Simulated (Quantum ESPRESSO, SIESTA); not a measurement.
## rocksalt TaN: electronic free energy of the static lattice less the lowest against volume, fitted and tested on a withheld row

System: rocksalt TaN, 1 Ta and 1 N in the cell, space group Fm-3m.

Method: Kohn-Sham DFT, PBEsol, GBRV 1.5 ultrasoft pseudopotentials, plane waves (Quantum ESPRESSO 7.5). Settings shared by all rows: setting pp gbrv-pbesol-1.5, setting xc PBEsol, setting ecut 50, setting ecutrho 300, setting stress on, setting alpha 0.3, setting mix plain, setting width 0.1, setting sym 1, setting ε 1.00e-8, setting k (12, 12, 12), 12×12×12 k-mesh.

Each row is one run; the cell is scaled evenly and the fractional positions agree within 0.0002.

The table, with one value held back (times on 2 MPI ranks of Arm Neoverse V1, shared host):

```
volume (Å³/atom)  electronic free energy of the static lattice less the lowest (meV/atom)   time
          9.9303                                                                     34.6  8.2 s
          10.146                                                                        ?  9.8 s
          10.362                                                                      0.5   14 s
          10.578                                                                      0.0   11 s
          10.794                                                                      8.9   16 s
           11.01                                                                     26.3   16 s
          11.226                                                                     51.2   11 s
          11.441                                                                     82.8   16 s
          11.657                                                                    120.4   12 s
```

Choose a law, fit it, and give the withheld electronic free energy of the static lattice less the lowest (volume = 10.146 Å³/atom).

**Law.** Energy against volume follows the Birch–Murnaghan form, which is a polynomial in the Eulerian strain: third order, a cubic in t = (V/10.794)^(−2/3) − 1. In symbols, E = c0 + c1 t + c2 t² + c3 t³, with electronic free energy of the static lattice less the lowest in meV/atom.

**Fit.** Least squares on 8 rows gives c0 = 8.913, c1 = -998.437, c2 = 24965.3 and c3 = 6221.78.

```
volume (Å³/atom)          t  computed     fit  computed − fit
          9.9303   0.057175      34.6   34.60            0.00
          10.362   0.027604       0.5    0.51           -0.01
          10.578   0.013567       0.0   -0.02            0.02
          10.794          0       8.9    8.91           -0.01
           11.01  -0.013122      26.3   26.30            0.00
          11.226  -0.025822      51.2   51.23           -0.03
          11.441  -0.038065      82.8   82.75            0.05
          11.657  -0.049985     120.4  120.42           -0.02
```

The slope vanishes at t = 0.01985, so the minimum lies at V = 10.794 × (1 + t)^(−3/2) = 10.48 Å³/atom. There B = V d²E/dV² = (4/9)(1 + t)² (d²E/dt²) / V = 358 GPa.

**Prediction.** At volume = 10.146 Å³/atom, t = 0.042138, so the law predicts 11.63 meV/atom. The computed value is 11.6 meV/atom, within one unit of its last digit of the prediction. The row lies between fitted rows, so this is an interpolation. The miss is of the size of the rounding of the printed values.

[Logs are printed without paths, hosts, clocks, repeated set-up lines and the standing remarks that a program may print on its own settings, such as how far it seeks lower states.]

[Hosts, paths, dates, database ids (printed as entryN), source tags and the programs' standing remarks are cut or masked in the printed files.]
